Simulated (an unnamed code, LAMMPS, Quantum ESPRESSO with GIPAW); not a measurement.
# 29Si and 11B NMR of a model of borosilicate glass

Wanted: shifts and quadrupolar couplings for each kind of site, and the spectra that follow. The system is a borosilicate glass of 46 atoms, Si9B4Na6O27. Measured values for like units in real glasses exist for 11B in B[3] and 11B in B[4]; they stand at the end.

## (1) Melt and quench

A glass has no crystal structure to start from, so one is made by melting and cooling. A pair potential does this.

9 SiO2, 2 B2O3 and 3 Na2O are placed at random in a cube, melted at 2200 K and cooled at 10 K/ps under a pair potential with partial charges, then annealed from 600 K and put through a short minimisation. The parameters are a working set for making starting structures, not a validated force field for this composition.

glass.data reads:

```
glass

46 atoms
4 atom types

0 8.7044 xlo xhi
0 8.7044 ylo yhi
0 8.7044 zlo zhi

Masses

1 28.085 # Si
2 10.810 # B
3 22.990 # Na
4 15.999 # O

Atoms # charge

1 1 1.8900 2.8139 6.3208 5.8619
2 1 1.8900 5.2372 5.4595 0.1980
3 1 1.8900 4.3454 2.9077 6.4622
4 1 1.8900 0.4072 1.1606 7.4739
5 1 1.8900 1.6401 2.7169 2.3596
6 1 1.8900 8.5362 5.1567 0.8938
7 1 1.8900 6.5183 1.0271 4.5469
8 1 1.8900 6.8675 6.2550 6.5279
9 1 1.8900 6.3014 3.9722 6.6391
10 2 1.4175 3.8558 2.1634 8.4815
11 2 1.4175 4.6519 7.9826 3.6435
12 2 1.4175 0.5926 6.8954 3.2262
13 2 1.4175 8.6601 2.0171 1.4200
14 3 0.4725 1.7995 3.9353 5.7788
15 3 0.4725 4.5615 7.1856 5.7811
16 3 0.4725 8.2293 0.8093 3.4474
17 3 0.4725 3.4844 7.0389 7.4621
18 3 0.4725 6.1476 5.5176 3.8092
19 3 0.4725 0.4460 7.6082 8.5288
20 4 -0.9450 2.7404 3.5992 7.3323
21 4 -0.9450 6.3385 1.3837 2.2129
22 4 -0.9450 2.7775 5.7815 3.2405
23 4 -0.9450 0.1793 4.5171 7.0084
24 4 -0.9450 4.3688 4.6759 5.9405
[... 19 lines left out ...]
44 4 -0.9450 0.6050 4.2341 4.0628
45 4 -0.9450 7.9242 5.5749 4.4742
46 4 -0.9450 1.1483 6.7230 5.4104
```

in.glass reads:

```
units metal
atom_style charge
boundary p p p
read_data glass.data
pair_style hybrid/overlay coul/dsf 0.25 8.0 buck 7.0 pedone 4.0
pair_coeff * * coul/dsf
pair_coeff 1 1 pedone 0.0 1.0 1.0 20.0 # short-range wall
pair_coeff 1 2 buck 337.7 0.29 0.0 # Si-B
pair_coeff 1 2 pedone 0.0 1.0 1.0 20.0 # short-range wall
pair_coeff 1 3 pedone 0.0 1.0 1.0 20.0 # short-range wall
pair_coeff 1 4 buck 50306.1 0.161 46.2978 # Si-O
pair_coeff 1 4 pedone 0.0 1.0 1.0 0.3 # short-range wall
pair_coeff 2 2 buck 484.4 0.35 0.0 # B-B
pair_coeff 2 2 pedone 0.0 1.0 1.0 20.0 # short-range wall
pair_coeff 2 3 pedone 0.0 1.0 1.0 20.0 # short-range wall
pair_coeff 2 4 buck 206941.81 0.124 35.0018 # B-O
pair_coeff 2 4 pedone 0.0 1.0 1.0 0.3 # short-range wall
pair_coeff 3 3 pedone 0.0 1.0 1.0 20.0 # short-range wall
pair_coeff 3 4 buck 120303.8 0.17 0.0 # Na-O
pair_coeff 3 4 pedone 0.0 1.0 1.0 0.3 # short-range wall
pair_coeff 4 4 buck 9022.79 0.265 85.0921 # O-O
pair_coeff 4 4 pedone 0.0 1.0 1.0 30.0 # short-range wall
neigh_modify every 1 delay 0 check yes one 4000
minimize 1e-6 1e-6 300 3000
reset_timestep 0
timestep 0.001
velocity all create 2200 2094 mom yes rot yes
thermo_style custom step temp pe press vol density
thermo 5000
fix 1 all nvt temp 2200 2200 0.1
run 20000
unfix 1
timestep 0.002
thermo 7916
dump 1 all custom 19000 quench.dump id type xs ys zs
dump_modify 1 sort id
fix 2 all nvt temp 2200 300 0.1
run 95000
unfix 2
undump 1
thermo 2500
fix 3 all nvt temp 600 300 0.1
run 15000
unfix 3

minimize 1e-10 1e-8 2000 20000
write_dump all custom final.dump id type xs ys zs modify sort id
```

The run is started by

```bash
> lmp -in in.glass -log none -nocite
```

Numbers of over 12 decimals in the logs are rounded to 6 here.

The log of the run:

```text
LAMMPS
  orthogonal box = (0 0 0) to (8.7044 8.7044 8.7044)
  46 atoms
   Step          Temp          E_pair         E_mol          TotEng         Press
         0   0             -167.35119      0             -167.35119      329008.83
       229   0             -463.59886      0             -463.59886     -11401.93
229 steps with 46 atoms
Minimization stats:
  Stopping criterion = energy tolerance
  Energy initial, next-to-last, final =
     -167.351189691378   -463.59885004695  -463.598864507932
   Step          Temp          PotEng         Press          Volume        Density
         0   2200          -463.59886      9323.4461      659.50261      2.1802651
      5000   2391.7969     -448.67197      39169.449      659.50261      2.1802651
     10000   1955.6198     -451.13174     -9881.804       659.50261      2.1802651
     15000   1951.6257     -448.19653     -2547.5684      659.50261      2.1802651
     20000   2244.0771     -452.50106     -27902.718      659.50261      2.1802651
20000 steps with 46 atoms
   Step          Temp          PotEng         Press          Volume        Density
     20000   2244.0771     -452.50106     -27902.718      659.50261      2.1802651
     23748   2007.5387     -449.23305     -10683.988      659.50261      2.1802651
     31664   1906.4109     -452.68118     -26252.589      659.50261      2.1802651
     39580   1923.2804     -451.89635      7796.5973      659.50261      2.1802651
     47496   1690.7672     -456.91852      7971.3863      659.50261      2.1802651
     55412   1677.4711     -456.68997     -13285.196      659.50261      2.1802651
     63328   1239.3617     -457.51248      38411.713      659.50261      2.1802651
     71244   1174.8211     -458.24503     -8558.178       659.50261      2.1802651
     79160   947.28535     -461.1166      -19329.162      659.50261      2.1802651
     87076   766.48597     -461.2694       7462.8968      659.50261      2.1802651
     94992   651.8878      -463.0841      -6349.7396      659.50261      2.1802651
    102908   454.98551     -464.02633     -24095.571      659.50261      2.1802651
    110824   399.41388     -464.92309      1324.6469      659.50261      2.1802651
    115000   293.9914      -465.31384     -14033.933      659.50261      2.1802651
95000 steps with 46 atoms
   Step          Temp          PotEng         Press          Volume        Density
    115000   293.9914      -465.31384     -14033.933      659.50261      2.1802651
    117500   538.90946     -463.32896     -24245.887      659.50261      2.1802651
    120000   346.58471     -464.12424     -4253.0908      659.50261      2.1802651
    122500   415.2194      -464.55012      6949.7619      659.50261      2.1802651
    125000   483.15718     -464.85869     -4483.4949      659.50261      2.1802651
    127500   300.85959     -465.13788     -26202.322      659.50261      2.1802651
    130000   231.67147     -465.18124     -16162.624      659.50261      2.1802651
15000 steps with 46 atoms
   Step          Temp          PotEng         Press          Volume        Density
    130000   231.67147     -465.18124     -16162.624      659.50261      2.1802651
    130047   231.67147     -467.13976     -11885.643      659.50261      2.1802651
47 steps with 46 atoms
Minimization stats:
  Stopping criterion = linesearch alpha is zero
  Energy initial, next-to-last, final =
     -465.181236693796  -467.139763361292  -467.139763361292
```

## (2) Relaxation by DFT

Shieldings move by ppm for hundredths of an ångström, so the atoms must first be relaxed by DFT. Cell and atoms are free.

This step: DFT, PBE, plane waves, PAW, scalar-relativistic, relaxation; PAW set soft_1 (unnamed code).

input.yaml reads:

```yaml
crystal:
  lattice:
    - [8.7044, 0.0, 0.0]
    - [0.0, 8.7044, 0.0]
    - [0.0, 0.0, 8.7044]
  atoms:
    - { symbol: Si, position: [0.249859, 0.925278, 0.067201] }
    - { symbol: Si, position: [0.830891, 0.836975, 0.572159] }
    - { symbol: Si, position: [0.289806, 0.621812, 0.912643] }
    - { symbol: Si, position: [0.35078, 0.209351, 0.258152] }
    - { symbol: Si, position: [0.115666, 0.73663, 0.356777] }
    - { symbol: Si, position: [0.298957, 0.103164, 0.615579] }
    - { symbol: Si, position: [0.53518, 0.501409, 0.250914] }
    - { symbol: Si, position: [0.014354, 0.049904, 0.804147] }
    - { symbol: Si, position: [0.512228, 0.352968, 0.797648] }
    - { symbol: B, position: [0.20399, 0.495346, 0.184135] }
    - { symbol: B, position: [0.743723, 0.149365, 0.938676] }
    - { symbol: B, position: [0.323204, 0.759666, 0.631424] }
    - { symbol: B, position: [0.606547, 0.591604, 0.584458] }
    - { symbol: Na, position: [0.489253, 0.861094, 0.363691] }
    - { symbol: Na, position: [0.698439, 0.232183, 0.471234] }
    - { symbol: Na, position: [0.619937, 0.781856, 0.891635] }
    - { symbol: Na, position: [0.788762, 0.812725, 0.193387] }
    - { symbol: Na, position: [0.911326, 0.418346, 0.121436] }
    - { symbol: Na, position: [0.917463, 0.481293, 0.757097] }
    - { symbol: O, position: [0.161259, 0.543168, 0.026873] }
    - { symbol: O, position: [0.748117, 0.676337, 0.620713] }
    - { symbol: O, position: [0.348153, 0.784086, 0.991452] }
    - { symbol: O, position: [0.629987, 0.257007, 0.907487] }
    - { symbol: O, position: [0.412924, 0.482627, 0.887894] }
    - { symbol: O, position: [0.215581, 0.328563, 0.202108] }
    - { symbol: O, position: [0.358822, 0.55904, 0.216596] }
    - { symbol: O, position: [0.658813, 0.557663, 0.125153] }
    - { symbol: O, position: [0.915498, 0.912883, 0.722426] }
    - { symbol: O, position: [0.338593, 0.925819, 0.66236] }
    - { symbol: O, position: [0.093742, 0.562506, 0.291601] }
    - { symbol: O, position: [0.509301, 0.312832, 0.26275] }
    - { symbol: O, position: [0.322285, 0.138467, 0.431411] }
    - { symbol: O, position: [0.95957, 0.796577, 0.441074] }
    - { symbol: O, position: [0.474636, 0.684273, 0.636233] }
    - { symbol: O, position: [0.153729, 0.850475, 0.211513] }
    - { symbol: O, position: [0.889678, 0.173409, 0.873922] }
    - { symbol: O, position: [0.224808, 0.682598, 0.746955] }
    - { symbol: O, position: [0.718202, 0.015408, 0.019765] }
    - { symbol: O, position: [0.119436, 0.127546, 0.668908] }
    - { symbol: O, position: [0.593677, 0.564463, 0.418246] }
    - { symbol: O, position: [0.609982, 0.442513, 0.664567] }
    - { symbol: O, position: [0.128134, 0.990842, 0.940543] }
    - { symbol: O, position: [0.709392, 0.957736, 0.501079] }
    - { symbol: O, position: [0.255077, 0.745294, 0.479055] }
    - { symbol: O, position: [0.402191, 0.226977, 0.711609] }
    - { symbol: O, position: [0.352556, 0.06389, 0.140079] }
  symmetry: { detect: false }
kpoints:
  mp_grid: { grid: [2, 2, 2] }
scf:
  occupations: { method: fermi_dirac, width: 0.05 }
hamiltonian:
  xc: pbe
  pseudopotentials: { kind: paw, paw: { folder: soft_1 } }
output:
  forces: true
  stress: true
relax:
  f_tol: 0.04
  max_steps: 160
  escape_saddle: false
  cell: { stress_tol: 0.4, fix: [] }
```

The run is started by

```bash
> dft run input.yaml --threads 4 --pin off --max-ram 14336MiB --backend cpu --events-out ev --progress --plain --runs-dir out
```

The log of the run:

```text
Engine: dft, aarch64-unknown-linux-gnu
Pseudopotentials: kind: paw
Pseudopotential: Si, paw, valence charge 4, recommended cutoff 420 eV (normal), soft_1/Si.paw
Pseudopotential: B, paw, valence charge 3, recommended cutoff 420 eV (normal), soft_1/B.paw
Pseudopotential: Na, paw, valence charge 9, recommended cutoff 420 eV (normal), soft_1/Na.paw
Pseudopotential: O, paw, valence charge 6, recommended cutoff 420 eV (normal), soft_1/O.paw
Functional definition: PBE
  parameter kappa = 0.804
  parameter beta = 0.066725
  exchange = pbe_x(kappa = kappa, mu = beta*pi^2/3)
  correlation = pbe_c(beta = beta)
Crystal: 46 atoms, lattice volume = 659.503 Å³
Basis set: ecut = 420 eV, 12965 PW (Γ), exchange–correlation on 120×120×120 points (8 copies of the dense FFT grid, shifted against one another)
Bands: 178, of which v1, the nominal top of the filled ones, is band 132 counted from 1 (131 counted from 0)
Symmetry: 1 space group operations
k-points: 8
Non-local potential: Si, projectors of the file, l = 0: 2, l = 1: 2, l = 2: 1
Non-local potential: B, projectors of the file, l = 0: 2, l = 1: 2, l = 2: 1
Non-local potential: Na, projectors of the file, l = 0: 3, l = 1: 2, l = 2: 1
Non-local potential: O, projectors of the file, l = 0: 2, l = 1: 2, l = 2: 1
PAW form: soft (Blöchl's): semilocal exchange-correlation on the pseudo side does not see the compensation charge
PAW one-centre angular grid: Si, 110 points (default); XC on 64 Gauss nodes
PAW one-centre angular grid: B, 110 points (default); XC on 64 Gauss nodes
PAW one-centre angular grid: Na, 110 points (default); XC on 64 Gauss nodes
PAW one-centre angular grid: O, 110 points (default); XC on 64 Gauss nodes
Initial density: superposition of atomic densities (chi_scale 0.1, normalization cell, long waves 5 % of neutral atoms (reshape's long-wave potential 1.05 eV rms, cloud 2.32 Å wide))
Initial wavefunctions: pseudopotential atomic-orbital guess
Functional: x = pbe(κ = 0.804, μ = 0.219515), c = pbe(β = 0.066725)
SCF iter   1: F=—  HF=-30652.706972 eV  |F-HF|=—  |Δ(HF+E_count)|=         —  Δρ=1.02e-1  dr2=6.83e1  ethr=3.10e-3  ⟨swp⟩=6.0  Hψ=6090  notcnv=0  defer=198
preconditioner: auto → Resta (q_TF=auto, 2.342 Å⁻¹)  ε∞=2.8  [insulator: Δε(μ)=1.724 eV  Ē_g=15.784 eV  σ=0.050 eV  W_gap=1.00  n_scr=146 (ndim 8)  ℏωp=21.3 eV  f_vac=0.104  D(μ)=0.00/eV (n_scr^D=0)  ε∞_Penn≈2.8]
SCF iter   2: F=—  HF=-30632.691238 eV  |F-HF|=—  |Δ(HF+E_count)|=    2.00e1  Δρ=4.02e-2  dr2=1.01e1  ethr=3.10e-3  ⟨swp⟩=3.0  Hψ=2784  notcnv=0  defer=324
SCF iter   3: F=—  HF=-30630.264772 eV  |F-HF|=—  |Δ(HF+E_count)|=    2.43e0  Δρ=1.64e-2  dr2=2.70e0  ethr=3.10e-3  ⟨swp⟩=3.4  Hψ=2461  notcnv=0  defer=321
SCF iter   4: F=—  HF=-30629.660720 eV  |F-HF|=—  |Δ(HF+E_count)|=   6.04e-1  Δρ=7.30e-3  dr2=3.33e-1  ethr=1.02e-3  ⟨swp⟩=4.1  Hψ=2227  notcnv=0  defer=322
SCF iter   5: F=—  HF=-30629.635716 eV  |F-HF|=—  |Δ(HF+E_count)|=   2.50e-2  Δρ=3.34e-3  dr2=7.14e-2  ethr=1.26e-4  ⟨swp⟩=2.8  Hψ=1982  notcnv=0  defer=326
SCF iter   6: F=—  HF=-30629.639178 eV  |F-HF|=—  |Δ(HF+E_count)|=   3.46e-3  Δρ=9.47e-4  dr2=7.20e-3  ethr=2.70e-5  ⟨swp⟩=2.0  Hψ=2217  notcnv=0  defer=327
SCF iter   7: F=—  HF=-30629.645425 eV  |F-HF|=—  |Δ(HF+E_count)|=   6.25e-3  Δρ=2.95e-4  dr2=6.53e-4  ethr=2.73e-6  ⟨swp⟩=2.2  Hψ=1844  notcnv=0  defer=327
SCF iter   8: F=—  HF=-30629.645989 eV  |F-HF|=—  |Δ(HF+E_count)|=   5.64e-4  Δρ=2.14e-4  dr2=2.55e-4  ethr=2.47e-7  ⟨swp⟩=2.0  Hψ=1944  notcnv=0  defer=327
SCF iter   9: F=—  HF=-30629.646029 eV  |F-HF|=—  |Δ(HF+E_count)|=   4.04e-5  Δρ=4.64e-5  dr2=1.64e-5  ethr=9.67e-8  ⟨swp⟩=2.0  Hψ=1809  notcnv=0  defer=327
SCF iter  10: F=—  HF=-30629.646263 eV  |F-HF|=—  |Δ(HF+E_count)|=   2.34e-4  Δρ=3.32e-5  dr2=6.22e-6  ethr=6.22e-9  ⟨swp⟩=2.0  Hψ=2260  notcnv=0  defer=327
[...]
E_nonlocal   = 3311.528169
  E_hartree    = 8644.711562
  E_xc         = -2810.286368
  E_vxc        = -3357.465324  (∫ρ·V_xc dr)
  E_paw        = -11091.937703  (= ΣΔE_a)
  E_vpaw       = -1814.235725  (= ΣTr[D̂ρ^β])
  E_aug_tail   = 0.022062  (compensation charges beyond the density's cutoff)
  E_ewald      = -11079.917572
  E_smearing   = -0.000000  (= −TS)
  E_closure    = -0.000000  (closes the sum)
  Σ components = -30632.976314   (vs F -30632.976314, Δ=0.00e0)
--- Forces (eV/Å), atoms counted from 1 ---
  atom   1  Si    -0.00152361     0.00094327    -0.00681802
  atom   2  Si    -0.00636678     0.01266601    -0.00358294
  atom   3  Si    -0.00501924    -0.01185240     0.00244745
  atom   4  Si     0.00450965     0.00260693     0.00486866
  atom   5  Si     0.00596551    -0.00457591     0.00976858
  atom   6  Si    -0.00476999     0.01740877    -0.00473381
  atom   7  Si     0.00314550    -0.00651011     0.00014546
  atom   8  Si    -0.01094794     0.00450989    -0.01398596
  atom   9  Si    -0.00620695     0.00806608     0.00481384
  atom  10  B      0.00629215    -0.00338001    -0.00171265
  atom  11  B      0.02150368    -0.01643949     0.02966296
  atom  12  B      0.00228950    -0.00690755    -0.00415785
  atom  13  B      0.01178172    -0.01318046     0.00434138
  atom  14  Na     0.00551048     0.00410833     0.00103689
[...]
atom  42  O      0.00709387     0.00158781     0.01028300
  atom  43  O     -0.00554581     0.00092860    -0.00140770
  atom  44  O     -0.00427131     0.00373845    -0.00206108
  atom  45  O     -0.00529797    -0.01664255    -0.00027709
  atom  46  O     -0.00087131    -0.00589589    -0.00532017
  max |Σ_I F_I| component: 1.64e-5 eV/Å
--- Stress (GPa, compression-positive) ---
       -0.119213      -0.040996      -0.095122
       -0.040997      -0.216354       0.031261
       -0.095128       0.031265      -0.116387
  P = ⅓ Tr σ = -0.1507 GPa (-1.507 kbar)
--- Relaxed structure (18 steps of the walk, 18 accepted, 1 SCFs on fresh bases) ---
  F+E_penalty+E_count = -30632.97631410 eV   max|allowed force component| = 2.966e-2 eV/Å   (the final SCF, on the basis selected at the relaxed cell)
  cell:  # Å, volume = 602.1361 Å³
    - [8.568373, -0.157558, -0.294038]
    - [-0.157558, 8.177098, 0.113252]
    - [-0.294038, 0.113252, 8.608595]
  atoms:
    - { symbol: Si, position: [0.234102, 0.918624, 0.071562] }
    - { symbol: Si, position: [0.836081, 0.836505, 0.557681] }
    - { symbol: Si, position: [0.274512, 0.596085, 0.910585] }
    - { symbol: Si, position: [0.361590, 0.202097, 0.270504] }
    - { symbol: Si, position: [0.105487, 0.709995, 0.348907] }
    - { symbol: Si, position: [0.308675, 0.100879, 0.634561] }
    - { symbol: Si, position: [0.529921, 0.525785, 0.252729] }
    - { symbol: Si, position: [0.027648, 0.073931, 0.785592] }
    - { symbol: Si, position: [0.529717, 0.352922, 0.818775] }
    - { symbol: B, position: [0.195201, 0.469743, 0.178966] }
    - { symbol: B, position: [0.769042, 0.157600, 0.916611] }
    - { symbol: B, position: [0.311297, 0.737893, 0.629882] }
    - { symbol: B, position: [0.593311, 0.603603, 0.595195] }
    - { symbol: Na, position: [0.483173, 0.861693, 0.398708] }
    - { symbol: Na, position: [0.662080, 0.221544, 0.503369] }
    - { symbol: Na, position: [0.600959, 0.790883, 0.897822] }
    - { symbol: Na, position: [0.794468, 0.874809, 0.205905] }
    - { symbol: Na, position: [0.859703, 0.463956, 0.100236] }
    - { symbol: Na, position: [0.964647, 0.489403, 0.710640] }
    - { symbol: O, position: [0.137268, 0.505349, 0.00868053] }
    - { symbol: O, position: [0.751546, 0.679970, 0.647457] }
    - { symbol: O, position: [0.326447, 0.780423, 0.982411] }
    - { symbol: O, position: [0.674952, 0.294059, 0.939382] }
    - { symbol: O, position: [0.423227, 0.473625, 0.909866] }
    - { symbol: O, position: [0.207193, 0.293933, 0.207193] }
    - { symbol: O, position: [0.343949, 0.560476, 0.209207] }
    - { symbol: O, position: [0.650797, 0.612692, 0.139655] }
    - { symbol: O, position: [0.950648, 0.914441, 0.700549] }
    - { symbol: O, position: [0.295546, 0.910324, 0.672712] }
    - { symbol: O, position: [0.072814, 0.528651, 0.275668] }
    - { symbol: O, position: [0.525527, 0.315404, 0.265448] }
    - { symbol: O, position: [0.362350, 0.138364, 0.455710] }
    - { symbol: O, position: [0.947862, 0.754313, 0.431702] }
[...]
- { symbol: O, position: [0.128957, 1.028063, 0.947080] }
    - { symbol: O, position: [0.728347, 0.964814, 0.461524] }
    - { symbol: O, position: [0.259060, 0.723294, 0.465428] }
    - { symbol: O, position: [0.440327, 0.183384, 0.757811] }
    - { symbol: O, position: [0.370317, 0.031441, 0.171000] }
[key lines of the parts left out:]
SCF converged after 5 iterations
Free energy (F): -30632.976314 eV
Fermi energy:    5.069033 eV
```

Wall time 6.1 min (4 threads of Arm Neoverse V1, shared host); peak memory 2.6 GiB.

The steps of the relaxation:

```csv
step,energy less that of the first step (eV),largest force component (eV/Å),pressure (GPa),volume (Å³)
1,0.0000,3.3763,-2.22,659.50
2,-1.7188,1.8355,-0.76,642.32
3,-2.5381,0.7624,0.52,624.56
4,-2.7773,0.5574,0.46,619.93
5,-2.9131,0.5253,0.04,616.55
6,-3.0002,0.3523,-0.22,614.56
7,-3.1036,0.3336,-0.05,609.97
8,-3.1649,0.2783,-0.04,608.42
9,-3.2125,0.3056,-0.02,608.52
10,-3.2617,0.3141,-0.20,606.90
11,-3.3050,0.7291,0.45,600.93
12,-3.3387,0.1528,-0.05,604.61
13,-3.3422,0.2236,-0.21,604.31
14,-3.3633,0.0949,0.09,602.77
15,-3.3711,0.0965,0.00,602.37
16,-3.3735,0.0595,-0.02,602.12
17,-3.3738,0.0578,0.00,602.10
18,-3.3740,0.0291,0.01,602.14
19*,-3.3300,0.0297,-0.15,602.14
```

Relaxation steps marked * repeat the geometry before them on a plane-wave basis chosen anew for their cell, so energy and pressure can jump there.

```
     cell as run  before  after  change
           a (Å)   8.704  8.575  -1.5 %
           b (Å)   8.704  8.179  -6.0 %
           c (Å)   8.704  8.614  -1.0 %
           α (°)   90.00  88.42  -1.8 %
           β (°)   90.00  93.93  +4.4 %
           γ (°)   90.00  92.18  +2.4 %
volume (Å³/atom)   14.34  13.09  -8.7 %
```

The atoms that moved most (Å, as changes of fractional coordinates times the final cell):

```csv
atom,dx,dy,dz,length
O45,0.320,-0.357,0.382,0.613
Na18,-0.443,0.379,-0.162,0.605
Na19,0.417,0.054,-0.413,0.589
O36,0.041,0.267,-0.479,0.550
O23,0.370,0.300,0.266,0.545
Na17,0.035,0.508,0.113,0.522
O27,-0.082,0.453,0.133,0.479
O37,-0.114,-0.436,-0.151,0.475
```

[end of part 1 of 4]

[Banner, clock, file and message-heading lines were taken out of the pw.x and gipaw.x logs.]

[Logs are printed without paths, hosts, clocks, repeated set-up lines and the standing remarks that a program may print on its own settings, such as how far it seeks lower states.]

[Hosts, paths, dates, database ids (printed as entryN), source tags and the programs' standing remarks are cut or masked in the printed files.]

[Where a shifted k mesh is named, it is that of the shielding runs; field gradients and relaxations by the unnamed code can have run on the unshifted mesh.]

[This study's Quantum ESPRESSO runs used a patched development version (8.0dev).]
